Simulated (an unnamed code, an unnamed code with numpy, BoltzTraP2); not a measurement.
# RbAgBr2 (invented, alpha-NaFeO2 type): band edges, effective masses and transport, part 2 of 2

How do electrons and holes move in RbAgBr2 (invented, alpha-NaFeO2 type)? Find the band edges, their curvature and the transport coefficients against doping.

unnamed code; DFT LDA, scalar-relativistic, plane waves, PAW.

So far, gap on the ground-state mesh (eV): step 2 (a first look on a coarse mesh) 1.93; step 3 (relaxing cell and atoms) 1.95; step 4 (relaxing cell and atoms, k-mesh 9×9×9, smearing width 0.02 eV) 1.94; step 7 (k-mesh 9×9×9, smearing width 0.01 eV, other band count) 1.94.

**8. Boltzmann transport at constant relaxation time**

Boltzmann transport with one relaxation time: doping only moves the chemical potential, and τ drops out of the Seebeck and Hall coefficients.

This step: DFT LDA, scalar-relativistic, plane waves, PAW (unnamed code with numpy post-processing).

Numbers from this step:

| Item | Value |
| --- | --- |
| hole density-of-states mass at 300 K | 3.73 m_e, all valleys |
| electron density-of-states mass at 300 K | 0.269 m_e, all valleys; rough where light |
| gap used | 1.935 eV |

Rigid bands, constant relaxation time; rows that the mesh does not resolve are left out; y agrees with x. Transport, by row, the first 40 of 47 rows:

```csv
T (K),"doping (cm^-3, + holes)",mu - E_VBM (eV),S x (uV/K),S z (uV/K),sigma/tau x (1/(Ω m s)),sigma/tau z (1/(Ω m s)),kappa_e/tau x (W/(m K s)),kappa_e/tau z (W/(m K s)),S² sigma/tau x (W/(m K² s)),S² sigma/tau z (W/(m K² s)),"R_H, B along z (cm³/C)",Lorenz number (1e-8 V²/K²),conductivity mass (m_e),minority/majority carriers,mean S with tau ~ 1/DOS (uV/K)
300,-1.00e21,2.933,-10.3,-6.8,6.12e19,4.56e19,4.47e14,3.31e14,6.54e9,2.09e9,-0.00619,2.43,0.503,9.60e-51,2.5
300,-3.00e20,2.462,-20,-18.8,2.47e19,2.09e19,1.80e14,1.52e14,9.87e9,7.41e9,-0.0208,2.42,0.361,2.60e-42,-7.1
300,-1.00e20,2.207,-38.9,-38,9.47e18,8.32e18,6.74e13,5.90e13,1.43e10,1.20e10,-0.0625,2.37,0.31,1.50e-37,-20.9
300,-3.00e19,2.058,-81.1,-80.3,3.06e18,2.74e18,2.03e13,1.81e13,2.01e10,1.77e10,-0.208,2.21,0.286,1.60e-34,-52.7
300,-1.00e19,1.986,-144.9,-144,1.05e18,9.44e17,6.38e12,5.72e12,2.20e10,1.96e10,-0.624,2.02,0.278,7.70e-33,-107.2
300,-3.00e18,1.938,-234.8,-233.8,3.18e17,2.87e17,1.82e12,1.64e12,1.75e10,1.57e10,-2.08,1.91,0.275,1.60e-31,-190.7
300,-1.00e18,1.905,-325.1,-324,1.06e17,9.61e16,5.97e11,5.37e11,1.12e10,1.01e10,-6.25,1.87,0.274,1.80e-30,-278.5
300,-1.00e17,1.843,-521.4,-520.4,1.06e16,9.63e15,5.91e10,5.32e10,2.89e9,2.61e9,-62.5,1.85,0.274,2.00e-28,-473.6
300,1.00e17,0.1939,898.9,890.4,2.67e15,9.51e14,1.57e10,5.18e9,2.16e9,7.54e8,53.1,1.94,1.34,2.00e-28,791.7
300,1.00e18,0.1343,700.5,692,2.67e16,9.51e15,1.57e11,5.18e10,1.31e10,4.55e9,5.31,1.93,1.34,2.00e-30,593.4
300,3.00e18,0.1058,606,597.5,8.01e16,2.85e16,4.70e11,1.55e11,2.94e10,1.02e10,1.77,1.93,1.34,2.20e-31,498.9
300,1.00e19,0.0745,502.8,494.3,2.67e17,9.48e16,1.56e12,5.15e11,6.74e10,2.32e10,0.53,1.93,1.35,2.00e-32,395.9
300,3.00e19,0.0455,409.6,401.2,7.97e17,2.83e17,4.66e12,1.53e12,1.34e11,4.55e10,0.176,1.92,1.35,2.10e-33,303.2
300,1.00e20,0.0123,310.5,302.3,2.62e18,9.26e17,1.51e13,4.93e12,2.53e11,8.47e10,0.0517,1.9,1.37,1.80e-34,206.1
300,3.00e20,-0.0213,226.6,218.4,7.61e18,2.66e18,4.27e13,1.36e13,3.91e11,1.27e11,0.0165,1.85,1.42,1.60e-35,128.2
300,1.00e21,-0.0659,144.8,134.4,2.30e19,7.85e18,1.22e14,3.78e13,4.83e11,1.42e11,0.00458,1.75,1.57,8.60e-37,66.4
600,-1.00e21,2.928,-20.6,-12.6,6.08e19,4.50e19,8.81e14,6.26e14,2.57e10,7.17e9,-0.00621,2.39,0.508,2.30e-25,5.1
600,-3.00e20,2.457,-39.9,-37.4,2.45e19,2.07e19,3.47e14,2.90e14,3.91e10,2.90e10,-0.0209,2.35,0.364,6.80e-21,-14.6
600,-1.00e20,2.198,-76,-74.2,9.33e18,8.17e18,1.24e14,1.08e14,5.39e10,4.49e10,-0.0626,2.22,0.315,3.00e-18,-43.8
600,-3.00e19,2.04,-143.1,-141.5,2.99e18,2.66e18,3.63e13,3.19e13,6.11e10,5.32e10,-0.208,2.02,0.294,2.20e-16,-102.1
600,-1.00e19,1.951,-223.7,-222.2,1.02e18,9.09e17,1.17e13,1.03e13,5.09e10,4.49e10,-0.625,1.9,0.287,3.60e-15,-177.5
600,-3.00e18,1.877,-322,-320.5,3.08e17,2.76e17,3.43e12,3.04e12,3.19e10,2.83e10,-2.08,1.85,0.285,5.00e-14,-273.3
600,-1.00e18,1.817,-415.1,-413.6,1.03e17,9.21e16,1.14e12,1.01e12,1.77e10,1.58e10,-6.25,1.84,0.284,4.80e-13,-365.5
600,-1.00e17,1.696,-612.7,-611.2,1.03e16,9.22e15,1.13e11,1.00e11,3.86e9,3.45e9,-62.5,1.83,0.284,5.00e-11,-562.8
600,1.00e17,0.4695,996.9,988.6,1.84e15,6.05e14,1.33e10,4.58e9,1.83e9,5.91e8,53.8,1.21,1.97,5.00e-11,918.7
600,1.00e18,0.3504,798.5,790.2,1.84e16,6.05e15,1.33e11,4.58e10,1.17e10,3.78e9,5.38,1.21,1.97,5.00e-13,720.4
600,3.00e18,0.2936,703.8,695.5,5.52e16,1.81e16,3.99e11,1.37e11,2.74e10,8.77e9,1.79,1.21,1.97,5.60e-14,625.7
600,1.00e19,0.2313,600.2,591.8,1.84e17,6.04e16,1.33e12,4.58e11,6.62e10,2.12e10,0.537,1.21,1.97,5.00e-15,522.2
600,3.00e19,0.1742,505.7,497.4,5.50e17,1.81e17,3.97e12,1.37e12,1.41e11,4.47e10,0.179,1.21,1.98,5.50e-16,428
600,1.00e20,0.1111,402.6,394.3,1.82e18,5.97e17,1.31e13,4.54e12,2.95e11,9.28e10,0.0536,1.21,1.99,4.90e-17,326.1
600,3.00e20,0.052,309.6,301.6,5.36e18,1.74e18,3.85e13,1.34e13,5.13e11,1.59e11,0.0177,1.21,2.04,5.20e-18,236.4
600,1.00e21,-0.0178,210.7,203.4,1.67e19,5.35e18,1.20e14,4.24e13,7.41e11,2.21e11,0.00524,1.22,2.18,4.00e-19,147.7
900,-3.00e20,2.447,-59.5,-55.5,2.42e19,2.03e19,4.95e14,4.06e14,8.56e10,6.25e10,-0.0209,2.26,0.37,1.30e-13,-23.4
900,-1.00e20,2.182,-108.8,-105.9,9.13e18,7.95e18,1.73e14,1.47e14,1.08e11,8.92e10,-0.0628,2.09,0.323,1.20e-11,-66.7
900,-3.00e19,2.008,-188.3,-185.9,2.90e18,2.56e18,5.06e13,4.37e13,1.03e11,8.84e10,-0.209,1.93,0.304,3.80e-10,-140.5
900,-1.00e19,1.897,-274.7,-272.3,9.84e17,8.72e17,1.65e13,1.43e13,7.42e10,6.47e10,-0.627,1.86,0.298,4.70e-9,-223.9
900,-3.00e18,1.795,-375.3,-373,2.97e17,2.64e17,4.92e12,4.27e12,4.18e10,3.67e10,-2.09,1.83,0.296,5.90e-8,-323.3
900,-1.00e18,1.707,-469.1,-466.8,9.92e16,8.82e16,1.64e12,1.42e12,2.18e10,1.92e10,-6.27,1.82,0.295,5.50e-7,-416.7
900,-1.00e17,1.527,-667,-664.8,9.93e15,8.83e15,1.64e11,1.42e11,4.42e9,3.90e9,-62.7,1.82,0.295,5.60e-5,-614.5
900,1.00e17,0.768,1035,1034,1.38e15,4.43e14,1.45e10,7.42e9,1.47e9,4.74e8,57.9,1.27,2.65,5.60e-5,874.6
```

Mean of the diagonal. Table of Seebeck coefficient by p-type doping:

```csv
p-type doping (cm^-3),300 K (μV/K),600 K (μV/K),900 K (μV/K)
1.0e17,896,994,1035
1.0e18,698,796,838
3.0e18,603,701,744
1.0e19,500,597,640
3.0e19,407,503,545
1.0e20,308,400,442
3.0e20,224,307,348
1.0e21,141,208,246
```

The density of states has structure finer than the step of the table below, so its rows give means over 0.1 eV, whole bins alone (the curve runs from -1.5 to 3.42 eV). Peaks (eV: height): -0.48: 14.7, -0.20: 14.8.

The density of states by energy, zero at the valence-band maximum; means over each step:

```csv
energy (eV),density of states (states/eV/cell)
-1.4,3.20
-1.3,2.67
-1.2,0.478
-1.1,0
-1.0,0
-0.9,0
-0.8,0.109
-0.7,0.895
-0.6,2.48
-0.5,9.63
-0.4,7.82
-0.3,4.45
-0.2,10.1
-0.1,4.12
0.0,0.352
0.1,0
0.2,0
0.3,0
0.4,0
0.5,0
0.6,0
0.7,0
0.8,0
0.9,0
1.0,0
1.1,0
1.2,0
1.3,0
1.4,0
1.5,0
1.6,0
1.7,0
1.8,0
1.9,0.00165
2.0,0.0267
2.1,0.0468
2.2,0.0642
2.3,0.0814
2.4,0.0990
2.5,0.118
2.6,0.140
2.7,0.163
2.8,0.191
2.9,0.223
3.0,0.263
3.1,0.315
3.2,0.392
3.3,0.496
```

Settings: bands on 18×18×18 points, 3243 star functions (5 a point), sums on 120×120×120; no shift of the gap.

The thermal density-of-states mass of electrons, 0.27 mₑ, agrees with 0.27 mₑ from the curvature and the valley count.

**9. BoltzTraP2**

A public code on the same bands checks the own sums.

This step: DFT LDA, scalar-relativistic, plane waves, PAW; rigid bands, constant relaxation time (BoltzTraP2 26.3.1).

Command:

```console
btp2 -vv -n 2 interpolate -m 3 -e -0.11 -E 0.11 boltztrap.boltztrap
btp2 -vv -n 2 integrate interpolation.bt2 300:801:250
```

Wall time 3 s (2 threads of AMD EPYC 9R45, shared host); peak memory 1.1 GiB.

Resolved: 1.6 or more steps of the interpolation mesh to the thermal or Fermi wavevector, and some 400 points in the thermal shell; interpolated between the rows of .condtens and .halltens to the stated doping; y agrees with x. Transport, by row:

```csv
T (K),"doping (cm^-3, + holes)",mu - E_VBM (eV),S x (uV/K),S z (uV/K),sigma/tau x (1/(Ω m s)),sigma/tau z (1/(Ω m s)),kappa_e/tau x (W/(m K s)),kappa_e/tau z (W/(m K s)),"R_H xyz, B along z (cm³/C)",resolved by the mesh
300,-1.00e21,2.934,-22.2,-6.7,6.18e19,4.53e19,4.36e14,3.29e14,-0.0061,yes
300,-3.00e20,2.463,-22.9,-21.9,2.60e19,2.08e19,1.69e14,1.52e14,-0.0198,yes
300,-1.00e20,2.208,-35.3,-40.4,9.93e18,8.38e18,6.38e13,5.89e13,-0.0596,no
300,-3.00e19,2.058,-83.7,-79.5,3.06e18,2.76e18,1.96e13,1.78e13,-0.208,no
300,-1.00e19,1.987,-144.4,-145.9,1.06e18,9.32e17,6.18e12,5.74e12,-0.618,no
300,-1.00e18,1.904,-324.9,-318.7,1.04e17,9.62e16,6.04e11,5.67e11,-6.36,no
300,1.00e18,0.1346,698.8,691.3,2.68e16,9.49e15,1.58e11,5.20e10,5.32,yes
300,1.00e19,0.0748,501.1,493.7,2.68e17,9.46e16,1.58e12,5.18e11,0.531,yes
300,3.00e19,0.0457,408,400.7,8.00e17,2.82e17,4.71e12,1.54e12,0.176,yes
300,1.00e20,0.0125,309,302,2.63e18,9.24e17,1.53e13,4.94e12,0.0518,yes
300,3.00e20,-0.0211,225.7,218.3,7.60e18,2.65e18,4.30e13,1.36e13,0.0166,yes
300,1.00e21,-0.0659,144.5,134.1,2.30e19,7.83e18,1.23e14,3.79e13,0.00459,yes
550,-1.00e21,2.929,-21.1,-12.3,6.08e19,4.49e19,8.08e14,5.85e14,-0.0062,yes
550,-3.00e20,2.458,-37.6,-35.4,2.47e19,2.07e19,3.17e14,2.69e14,-0.0207,yes
550,-1.00e20,2.201,-70.7,-69.2,9.43e18,8.24e18,1.15e14,1.00e14,-0.0621,yes
550,-3.00e19,2.044,-133.6,-132.3,2.98e18,2.67e18,3.39e13,2.98e13,-0.21,no
550,-1.00e19,1.958,-212.6,-211.9,1.02e18,9.12e17,1.08e13,9.56e12,-0.627,yes
550,-1.00e18,1.833,-403.2,-401.3,1.03e17,9.24e16,1.05e12,9.43e11,-6.29,yes
550,1.00e18,0.3124,787.9,778.8,1.95e16,6.46e15,1.38e11,4.61e10,5.32,yes
550,1.00e19,0.2031,589.6,580.5,1.95e17,6.45e16,1.38e12,4.61e11,0.532,yes
550,3.00e19,0.1508,495.2,486.1,5.84e17,1.93e17,4.14e12,1.38e12,0.177,yes
550,1.00e20,0.0928,392.4,383.3,1.93e18,6.37e17,1.36e13,4.56e12,0.053,yes
550,3.00e20,0.0382,300,291,5.66e18,1.86e18,3.98e13,1.34e13,0.0175,yes
550,1.00e21,-0.0271,202.5,193.8,1.76e19,5.66e18,1.23e14,4.19e13,0.00514,yes
800,-1.00e21,2.922,-27.9,-15.9,6.03e19,4.42e19,1.16e15,7.85e14,-0.00624,yes
800,-3.00e20,2.451,-53.4,-49.8,2.43e19,2.04e19,4.48e14,3.71e14,-0.0209,yes
800,-1.00e20,2.189,-98.8,-96.1,9.22e18,8.05e18,1.57e14,1.35e14,-0.0625,yes
800,-3.00e19,2.021,-174.8,-172.5,2.92e18,2.59e18,4.62e13,4.01e13,-0.21,yes
800,-1.00e19,1.917,-259.4,-257.5,9.91e17,8.83e17,1.50e13,1.31e13,-0.629,yes
800,-1.00e18,1.745,-453,-451,9.99e16,8.93e16,1.48e12,1.29e12,-6.29,yes
800,1.00e18,0.5084,827.5,825.3,1.50e16,4.84e15,1.19e11,4.57e10,5.68,yes
800,1.00e19,0.3496,629.1,626.9,1.50e17,4.84e16,1.19e12,4.57e11,0.568,yes
800,3.00e19,0.2737,534.5,532.4,4.49e17,1.45e17,3.56e12,1.37e12,0.189,yes
800,1.00e20,0.19,431,429,1.49e18,4.80e17,1.18e13,4.55e12,0.0567,yes
800,3.00e20,0.1124,337,335.3,4.40e18,1.41e18,3.50e13,1.35e13,0.0189,yes
800,1.00e21,0.0229,235.3,234.9,1.39e19,4.43e18,1.12e14,4.40e13,0.00562,yes
```

Where its mesh resolves the carriers it lies within 8 µV/K of the own sums, in the mean over directions.

**10. Results**

```yaml
gap: 1.935 eV, indirect
valence_band_maximum: T
conduction_band_minimum: Γ
electron_masses_m: 0.257, 0.257, 0.282
hole_masses_along_100_from_the_top_branch_down_m: 1.6, 0.397
hole_masses_along_001_from_the_top_branch_down_m: 2.11, 2.11
seebeck_coefficient_at_300_k_n_type_1e19_cm_minus3_x_y_z: -145, -145, -144 µV/K
seebeck_coefficient_at_300_k_p_type_1e19_cm_minus3_x_y_z: 503, 503, 494 µV/K
```

What this shows: RbAgBr2 (invented, alpha-NaFeO2 type) has an indirect gap of 1.93 eV at this level, from T to Γ, with conductivity masses of 0.27 mₑ (from the curvature) for electrons and 1.3 mₑ (thermal average) for holes. The conduction valley is nearly isotropic. The valence top is 2-fold degenerate, so holes have several branches whose masses depend on direction. At 1e20 cm⁻³ and 300 K the power factor over τ is larger for holes, by a factor of 15; equal relaxation times are assumed, which favours heavy bands. BoltzTraP2 and the finer own interpolation differ by 1 µV/K in the median over 8 shared points, 8 at most. Between 1e17 and 1e18 cm⁻³ the Seebeck coefficient of holes falls by 198 µV/K, the (k/e) ln 10 = 198 µV/K a decade of a non-degenerate gas. Semilocal functionals usually give gaps that are too small, and light masses that are too light along with them. Spin–orbit coupling is left out, which can shift and split bands of the heavier elements. The structure was built on a prototype and is not known to exist; its stability against other structures was not tested.

[Launcher and loader lines and one remark on files are left out of these logs.]

[Logs are printed without paths, hosts, clocks, repeated set-up lines and the standing remarks that a program may print on its own settings, such as how far it seeks lower states.]

[Hosts, paths, dates, database ids (printed as entryN), source tags and the programs' standing remarks are cut or masked in the printed files.]
